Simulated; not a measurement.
# Cu(111) / 5.0 Å / 2 layers Zn(0001) / 5.0 Å / Cu(111): current against voltage

Does scattering inside the middle film matter for Cu(111) / 5.0 Å / 2 layers Zn(0001) / 5.0 Å / Cu(111)?

Calculated with an electronic-structure code; plane-wave DFT, PBE, PAW files; density and current solved under bias between two reservoirs (Landauer), atoms on ideal sites; PAW set soft_1.

## (1) The structure

The cell holds 26 atoms: 24 Cu and 2 Zn. Cell: a = 2.556 Å, b = 2.556 Å, c = 72.604 Å, α = 90.0°, β = 90.0°, γ = 120.0°. It derives from Cu and Zn. Regions: left lead, 12 atoms (12 Cu); right lead, 12 atoms (12 Cu); film, 2 atoms (2 Zn). Vacuum lies along c.

## (2) With a voltage probe of 25 meV

The density is solved on a 9×9 mesh with one point along the slab's normal, since vacuum closes the cell; the transmission takes a finer 16×16 mesh, because tunnelling weighs small parts of the zone. The current is taken at 300 K, and the energy step of 0.036 eV resolves that Fermi function; the density is filled with the wider smearing of 0.1 eV, which the coarser mesh needs. The outer part of each lead acts as a reservoir. The middle film gets a voltage probe: a level width of 0.025 eV and a Fermi level of its own, at which no net current enters it.

input.yaml

```yaml
crystal:
  lattice:
    - [2.5561627297, 0.0, 0.0]
    - [-1.2780813649, 2.2137018601, 0.0]
    - [0.0, 0.0, 72.6042117936]
  atoms:
    - { symbol: Cu, position: [0.0, 0.0, 0.0964131395] }
    - { symbol: Cu, position: [0.3333333333, 0.6666666667, 0.1251593799] }
    - { symbol: Cu, position: [0.6666666667, 0.3333333333, 0.1539056204] }
    - { symbol: Cu, position: [0.0, 0.0, 0.1826518608] }
    - { symbol: Cu, position: [0.3333333333, 0.6666666667, 0.2113981013] }
    - { symbol: Cu, position: [0.6666666667, 0.3333333333, 0.2401443417] }
    - { symbol: Cu, position: [0.0, 0.0, 0.2688905821] }
    - { symbol: Cu, position: [0.3333333333, 0.6666666667, 0.2976368226] }
    - { symbol: Cu, position: [0.6666666667, 0.3333333333, 0.326383063] }
    - { symbol: Cu, position: [0.0, 0.0, 0.3551293035] }
    - { symbol: Cu, position: [0.3333333333, 0.6666666667, 0.3838755439] }
    - { symbol: Cu, position: [0.6666666667, 0.3333333333, 0.4126217843] }
    - { symbol: Zn, position: [0.3333333333, 0.6666666667, 0.4814883125] }
    - { symbol: Zn, position: [0.6666666667, 0.3333333333, 0.5185116875] }
    - { symbol: Cu, position: [0.3333333333, 0.6666666667, 0.5873782157] }
    - { symbol: Cu, position: [0.6666666667, 0.3333333333, 0.6161244561] }
    - { symbol: Cu, position: [0.0, 0.0, 0.6448706965] }
    - { symbol: Cu, position: [0.3333333333, 0.6666666667, 0.673616937] }
    - { symbol: Cu, position: [0.6666666667, 0.3333333333, 0.7023631774] }
    - { symbol: Cu, position: [0.0, 0.0, 0.7311094179] }
    - { symbol: Cu, position: [0.3333333333, 0.6666666667, 0.7598556583] }
    - { symbol: Cu, position: [0.6666666667, 0.3333333333, 0.7886018987] }
    - { symbol: Cu, position: [0.0, 0.0, 0.8173481392] }
    - { symbol: Cu, position: [0.3333333333, 0.6666666667, 0.8460943796] }
    - { symbol: Cu, position: [0.6666666667, 0.3333333333, 0.8748406201] }
    - { symbol: Cu, position: [0.0, 0.0, 0.9035868605] }
kpoints:
  mp_grid: { grid: [9, 9, 1] }
hamiltonian:
  xc: pbe
  pseudopotentials: { kind: paw, paw: { folder: soft_1 } }
scf:
  occupations: { method: fermi_dirac, width: 0.1 }
  max_iter: 80
output:
  current_voltage:
    leads: [[5, 6], [19, 20]]
    bias: [0.5]
    kmesh: [16, 16]
    de: 0.036
    electrode_ends: [11, 14]
    voltage_probe: { sites: [12, 13], broadening: 0.025 }
  write_potential: true
  write_density: true
  volumetric_format: npy
```

Run with:

```sh
dft run input.yaml --threads 4 --pin off --max-ram 15360MiB --backend cpu --events-out ev --progress --plain --runs-dir out
```

Numbers of over 12 decimals in the logs are rounded to 6 here.

Log:

```text
Engine: dft, x86_64-unknown-linux-gnu
Pseudopotentials: kind: paw
Pseudopotential: Cu, paw, valence charge 19, recommended cutoff 420 eV (normal), soft_1/Cu.paw
Pseudopotential: Zn, paw, valence charge 12, recommended cutoff 420 eV (normal), soft_1/Zn.paw
Functional definition: PBE
  parameter kappa = 0.804
  parameter beta = 0.066725
  exchange = pbe_x(kappa = kappa, mu = beta*pi^2/3)
  correlation = pbe_c(beta = beta)
Crystal: 26 atoms, lattice volume = 410.837 Å³
Basis set: ecut = 420 eV, 8205 PW (Γ)
Bands: 288, of which v1, the nominal top of the filled ones, is band 240 counted from 1 (239 counted from 0)
Symmetry: 12 space group operations
Space group: P-3m1 (ITA 164), of the structure as read, at distance tolerance 7.4e-5 Å
k-points: 12 of 81
Non-local potential: Cu, projectors of the file, l = 0: 3, l = 1: 2, l = 2: 3, l = 3: 1
Non-local potential: Zn, projectors of the file, l = 0: 2, l = 1: 2, l = 2: 3, l = 3: 1
PAW form: soft (Blöchl's): semilocal exchange-correlation on the pseudo side does not see the compensation charge
PAW one-centre angular grid: Cu, 590 points (default); XC on 64 Gauss nodes
PAW one-centre angular grid: Zn, 590 points (default); XC on 64 Gauss nodes
Initial wavefunctions: pseudopotential atomic-orbital guess
Functional: x = pbe(κ = 0.804, μ = 0.219515), c = pbe(β = 0.066725)
SCF iter   1: F=—  HF=-165662.089803 eV  |F-HF|=—  |Δ(HF+E_count)|=         —  Δρ=2.21e-1  dr2=1.21e2  ethr=3.10e-3  ⟨swp⟩=5.6  Hψ=13530  notcnv=0  defer=112
preconditioner: auto → LDOS  [metal: Δε(μ)=0.036 eV  Ē_g=8.951 eV  σ=0.100 eV  W_gap=0.09  n_scr=64 (ndim 8)  ℏωp=31.1 eV  f_vac=0.227  D(μ)=10.48/eV (n_scr^D=48)  β→1.0]
SCF iter   2: F=—  HF=-165803.634190 eV  |F-HF|=—  |Δ(HF+E_count)|=    1.42e2  Δρ=4.57e-1  dr2=9.20e2  ethr=3.10e-3  ⟨swp⟩=4.0  Hψ=11076  notcnv=0  defer=350  recentre
SCF iter   3: F=—  HF=-165641.290408 eV  |F-HF|=—  |Δ(HF+E_count)|=    1.62e2  Δρ=3.32e-2  dr2=4.48e0  ethr=3.10e-3  ⟨swp⟩=4.0  Hψ=8916  notcnv=0  defer=371
SCF iter   4: F=—  HF=-165641.474995 eV  |F-HF|=—  |Δ(HF+E_count)|=   1.85e-1  Δρ=4.70e-2  dr2=6.69e0  ethr=9.32e-4  ⟨swp⟩=2.6  Hψ=6863  notcnv=0  defer=363
SCF iter   5: F=—  HF=-165640.699903 eV  |F-HF|=—  |Δ(HF+E_count)|=   7.75e-1  Δρ=7.00e-3  dr2=2.54e-1  ethr=9.32e-4  ⟨swp⟩=2.0  Hψ=6028  notcnv=0  defer=365
SCF iter   6: F=—  HF=-165640.687260 eV  |F-HF|=—  |Δ(HF+E_count)|=   1.26e-2  Δρ=3.14e-3  dr2=4.42e-2  ethr=5.30e-5  ⟨swp⟩=1.8  Hψ=4228  notcnv=0  defer=365
SCF iter   7: F=—  HF=-165640.697623 eV  |F-HF|=—  |Δ(HF+E_count)|=   1.04e-2  Δρ=3.08e-3  dr2=2.18e-2  ethr=9.21e-6  ⟨swp⟩=2.0  Hψ=4842  notcnv=0  defer=365
SCF iter   8: F=—  HF=-165640.694515 eV  |F-HF|=—  |Δ(HF+E_count)|=   3.11e-3  Δρ=3.25e-4  dr2=2.45e-3  ethr=4.55e-6  ⟨swp⟩=2.0  Hψ=4686  notcnv=0  defer=365
SCF iter   9: F=—  HF=-165640.694470 eV  |F-HF|=—  |Δ(HF+E_count)|=   4.46e-5  Δρ=2.92e-4  dr2=1.06e-3  ethr=5.11e-7  ⟨swp⟩=1.9  Hψ=4219  notcnv=0  defer=365
SCF iter  10: F=—  HF=-165640.694493 eV  |F-HF|=—  |Δ(HF+E_count)|=   2.30e-5  Δρ=1.69e-4  dr2=1.34e-4  ethr=2.20e-7  ⟨swp⟩=1.5  Hψ=3719  notcnv=0  defer=365
SCF iter  11: F=—  HF=-165640.694444 eV  |F-HF|=—  |Δ(HF+E_count)|=   4.93e-5  Δρ=6.20e-5  dr2=2.02e-5  ethr=2.79e-8  ⟨swp⟩=2.3  Hψ=4433  notcnv=0  defer=365
SCF iter  12: F=—  HF=-165640.694639 eV  |F-HF|=—  |Δ(HF+E_count)|=   1.96e-4  Δρ=1.47e-5  dr2=2.59e-6  ethr=4.21e-9  ⟨swp⟩=2.0  Hψ=4415  notcnv=0  defer=365
SCF iter  13: F=—  HF=-165640.694640 eV  |F-HF|=—  |Δ(HF+E_count)|=   8.12e-7  Δρ=1.27e-5  dr2=6.12e-7  ethr=5.39e-10  ⟨swp⟩=2.0  Hψ=4375  notcnv=0  defer=365
SCF iter  14: F=-165640.694640 eV  HF=-165640.694640 eV  |F-HF|=4.39e-8  |Δ(HF+E_count)|=   1.88e-7  Δρ=4.19e-6  dr2=6.22e-8  ethr=2.08e-11  ⟨swp⟩=12.2  Hψ=17247  notcnv=0
SCF 1 converged in 14 iterations: F = -165640.694640 eV  dr2 = 6.22e-8
  greatest PAW one-centre occupation: 1.000 electrons in one spin orbital (limit 2), on the Cu atom at site 25 (counted from 0), in its partial waves of l = 0
bias +0 V, iteration  1: dr2 5.20e-2 eV, mean Fermi level 11.0307 eV
bias +0 V, iteration  2: dr2 7.97e-3 eV, mean Fermi level 11.0306 eV
bias +0 V, iteration  3: dr2 2.09e-3 eV, mean Fermi level 11.0331 eV
bias +0 V, iteration  4: dr2 7.05e-5 eV, mean Fermi level 11.0326 eV
bias +0 V, iteration  5: dr2 2.58e-5 eV, mean Fermi level 11.0328 eV
bias +0 V, iteration  6: dr2 1.45e-6 eV, mean Fermi level 11.0328 eV
bias +0 V, iteration  7: dr2 3.68e-7 eV, mean Fermi level 11.0329 eV
bias +0 V, iteration  8: dr2 7.93e-8 eV, mean Fermi level 11.0329 eV
transmission: 132 of 1320 steps passed
transmission: 264 of 1320 steps passed
[...]
transmission: 1320 of 1320 steps passed
bias +0.5 V, iteration  1: dr2 8.37e1 eV, mean Fermi level 11.0160 eV
bias +0.5 V, iteration  2: dr2 2.22e1 eV, mean Fermi level 11.0191 eV
bias +0.5 V, iteration  3: dr2 9.83e-1 eV, mean Fermi level 11.0444 eV
bias +0.5 V, iteration  4: dr2 2.52e-2 eV, mean Fermi level 11.0361 eV
bias +0.5 V, iteration  5: dr2 8.58e-4 eV, mean Fermi level 11.0359 eV
bias +0.5 V, iteration  6: dr2 9.66e-5 eV, mean Fermi level 11.0362 eV
bias +0.5 V, iteration  7: dr2 1.43e-5 eV, mean Fermi level 11.0364 eV
bias +0.5 V, iteration  8: dr2 3.73e-6 eV, mean Fermi level 11.0364 eV
bias +0.5 V, iteration  9: dr2 1.01e-6 eV, mean Fermi level 11.0364 eV
bias +0.5 V, iteration 10: dr2 3.58e-7 eV, mean Fermi level 11.0365 eV
bias +0.5 V, iteration 11: dr2 7.98e-8 eV, mean Fermi level 11.0365 eV
transmission: 132 of 1320 steps passed
transmission: 264 of 1320 steps passed
[...]
transmission: 1320 of 1320 steps passed
bias +0.5 V, iteration  1: dr2 8.63e-3 eV, mean Fermi level 11.0377 eV
bias +0.5 V, iteration  2: dr2 3.50e-3 eV, mean Fermi level 11.0391 eV
bias +0.5 V, iteration  3: dr2 4.87e-4 eV, mean Fermi level 11.0395 eV
bias +0.5 V, iteration  4: dr2 2.02e-5 eV, mean Fermi level 11.0405 eV
bias +0.5 V, iteration  5: dr2 4.01e-7 eV, mean Fermi level 11.0408 eV
bias +0.5 V, iteration  6: dr2 2.91e-7 eV, mean Fermi level 11.0408 eV
bias +0.5 V, iteration  7: dr2 4.28e-8 eV, mean Fermi level 11.0408 eV
transmission: 132 of 1320 steps passed
transmission: 264 of 1320 steps passed
[...]
transmission: 1320 of 1320 steps passed
bias +0.5 V, iteration  1: dr2 2.19e-3 eV, mean Fermi level 11.0402 eV
bias +0.5 V, iteration  2: dr2 8.27e-4 eV, mean Fermi level 11.0394 eV
bias +0.5 V, iteration  3: dr2 1.26e-5 eV, mean Fermi level 11.0389 eV
bias +0.5 V, iteration  4: dr2 3.22e-7 eV, mean Fermi level 11.0386 eV
bias +0.5 V, iteration  5: dr2 2.27e-7 eV, mean Fermi level 11.0385 eV
bias +0.5 V, iteration  6: dr2 5.75e-8 eV, mean Fermi level 11.0385 eV
transmission: 132 of 1320 steps passed
transmission: 264 of 1320 steps passed
[...]
transmission: 1320 of 1320 steps passed
WARN: The output density's exchange-correlation potential varies sharply where the density is thin. Do not read a vacuum level from v_tot or v_xc, or from such a field of the output density. On a cell that repeats whose density bears no net charge and no dipole along the vacuum's axis use v_es (v_loc + v_h of the components); under efield.dipole_correction with no amplitude use v_es + v_field, which holds any externa [...]
SCF converged after 14 iterations
Free energy (F): -165640.694640 eV
Harris-Foulkes:  -165640.694640 eV  (|F-HF|=4.39e-8)
Internal energy: -165640.486116 eV  (E = F + TS)
E sigma→0 (E₀):  -165640.590378 eV
Entropy (-TS):   -0.208525 eV (-8.020 meV/atom)
Fermi energy:    11.028744 eV
--- Per-component energies (eV) ---
  E_band       = -11131.722905
  E_kinetic    = 6573.681318
  E_local      = -986171.351244  (includes V_loc(G=0)·N_el)
  E_nonlocal   = 23001.815728
  E_hartree    = 483171.341176
  E_xc         = -1808.184503
  E_vxc        = -2233.855452  (∫ρ·V_xc dr)
  E_paw        = -47360.628389  (= ΣΔE_a)
  E_vpaw       = -18644.806039  (= ΣTr[D̂ρ^β])
  E_aug_tail   = 0.023834  (compensation charges beyond the density's cutoff)
  E_ewald      = 356952.815965
  E_smearing   = -0.208525  (= −TS)
  E_closure    = 0.000000  (closes the sum)
  Σ components = -165640.694640   (vs F -165640.694640, Δ=0.00e0)
--- Band table (eV; the first three rows and the last of 12) ---
  k-point 0: bands = [... 236 lower, 9.2443, 9.3332, 9.3332, 9.3332, 9.3332, 9.4203, 9.4267, 9.4267, ... 44 higher]
  k-point 1: bands = [... 236 lower, 9.3367, 9.3423, 9.3423, 9.3473, 9.4286, 9.4286, 9.4320, 9.4320, ... 44 higher]
  k-point 2: bands = [... 236 lower, 9.4338, 9.4338, 9.4406, 9.4406, 9.5210, 9.5227, 9.9094, 9.9126, ... 44 higher]
  k-point 11: bands = [... 236 lower, 14.3087, 14.3253, 14.3253, 14.3254, 14.3254, 14.4365, 14.4365, 14.4483, ... 44 higher]
--- Current–voltage curve ---
  leads      : [5, 6] from 7.00 to 29.96 and [19, 20] from 42.65 to 65.60 Å, reservoirs outside 21.61 and 50.99
  electrodes : end at 29.96 and 42.65 Å
  density    : 298 bands, filled at a thermal energy of 1.000e-1 eV; current at 300 K
  bias (V)   current (A)   every other point   every other energy   edges, levels   drop (V)   electrons moved   misfit (meV)   iterations
        +0      0.0000e0            0.0000e0             0.0000e0        0.0000e0     +0.000            0.00e0           41.6   8
      +0.5     7.5084e-7           9.0154e-7            7.4508e-7      3.5817e-13     +0.487           3.14e-3           42.0   24
  At 0 V the conductance is 2.3794e-6 S, 4.2049e13 S/m².
```

Elapsed: 4.3 min, on 4 threads of Intel Xeon Platinum 8559C (Emerald Rapids), shared host; peak memory 4 GiB; 16 min of CPU time.

Numbers from this step:

| Item | Value |
| --- | --- |
| free energy | -165640.6946 eV |
| energy at zero smearing | -165640.5904 eV |
| Fermi energy | 11.03 eV |
| conductance at 0 V | 4.20e13 S/m² |
| conductance at 0 V per cell | 0.03071 G₀ |
| current at 0.5 V | 7.51e-7 A |
| voltage drop at 0.5 V | 0.4868 V |
| cell area | 5.659 Å² |
| I/V at the lowest positive bias, per cell | 0.01938 G₀ |

Cell area 5.659 Å². The current through one cell, I by bias:

```
bias (V)  current through one cell, I (μA)
   0.000                                 0
   0.500                             0.751
```

Curves for up to five of the biases; the window between the two Fermi levels is ±V/2. Table of transmission per spin, zone mean by energy, zero at the mean Fermi level; read off at these points:

```
energy (eV)      0 V    0.5 V
     -0.540        -   0.0137
     -0.504        -  0.00955
     -0.468        -  0.00671
     -0.432        -  0.00523
     -0.396        -  0.00449
     -0.360        -  0.00422
     -0.324        -  0.00429
     -0.288  0.00438  0.00476
     -0.252  0.00472  0.00585
     -0.216  0.00561  0.00812
     -0.180  0.00746   0.0125
     -0.144   0.0111   0.0174
     -0.108   0.0165   0.0176
     -0.072   0.0185   0.0180
     -0.036   0.0182   0.0238
      0.000   0.0223   0.0286
      0.036   0.0291   0.0223
      0.072   0.0261   0.0146
      0.108   0.0175   0.0101
      0.144   0.0117  0.00762
      0.180  0.00870  0.00605
      0.216  0.00711  0.00545
      0.252  0.00631  0.00538
      0.288  0.00607  0.00593
      0.324        -  0.00751
      0.360        -   0.0109
      0.396        -   0.0149
      0.432        -   0.0136
      0.468        -  0.00975
      0.504        -  0.00732
      0.540        -  0.00616
```

Table of open channels of the leads at 0 V, zone mean by energy, zero at the Fermi level:

```
energy (eV)  channels left  channels right
     -0.288          0.809           0.809
     -0.252          0.809           0.809
     -0.216          0.809           0.809
     -0.180          0.809           0.809
     -0.144          0.809           0.809
     -0.108          0.809           0.809
     -0.072          0.809           0.809
     -0.036          0.809           0.809
      0.000          0.809           0.809
      0.036          0.809           0.809
      0.072          0.809           0.809
      0.108          0.809           0.809
      0.144          0.809           0.809
      0.180          0.809           0.809
      0.216          0.809           0.809
      0.252          0.809           0.809
      0.288          0.809           0.809
```

Table of Hartree potential energy less that at 0 V, planar mean, 0.5 V by z:

```
z (Å)  Hartree potential energy less that at 0 V, planar mean, 0.5 V (eV)
    0                                                             0.00235
    2                                                              0.0942
    4                                                               0.185
    6                                                               0.254
    8                                                               0.254
   10                                                               0.254
   12                                                               0.253
   14                                                               0.252
   16                                                               0.250
   18                                                               0.250
   20                                                               0.248
   22                                                               0.250
   24                                                               0.250
   26                                                               0.251
   28                                                               0.249
   30                                                               0.251
   32                                                               0.144
   34                                                             -0.0440
   36                                                             -0.0487
   38                                                             -0.0482
   40                                                              -0.118
   42                                                              -0.234
   44                                                              -0.232
   46                                                              -0.234
   48                                                              -0.236
   50                                                              -0.236
   52                                                              -0.237
   54                                                              -0.237
   56                                                              -0.238
   58                                                              -0.241
   60                                                              -0.242
   62                                                              -0.243
   64                                                              -0.243
   66                                                              -0.243
   68                                                              -0.205
   70                                                              -0.117
   72                                                             -0.0254
```

The biased cycles converged, and the potential of a lead differs from one period to the next by at most 42 meV, within some hundredths of an eV as wanted.

By hand: at 0.5 V the transmission averages 0.0148 per spin between −V/2 and V/2, so I ≈ G0 T V = 7.748×10⁻⁵ S × 0.0148 × 0.5 V = 5.7e-7 A, against 7.5e-7 A from the program's sum. The listed transmission is the coherent part alone; the rest of the current passes by way of the voltage probe.

(Continued in part 2 of 2.)

[Logs are printed without paths, hosts, clocks, repeated set-up lines and the standing remarks that a program may print on its own settings, such as how far it seeks lower states.]

[Hosts, paths, dates, database ids (printed as entryN), source tags and the programs' standing remarks are cut or masked in the printed files.]
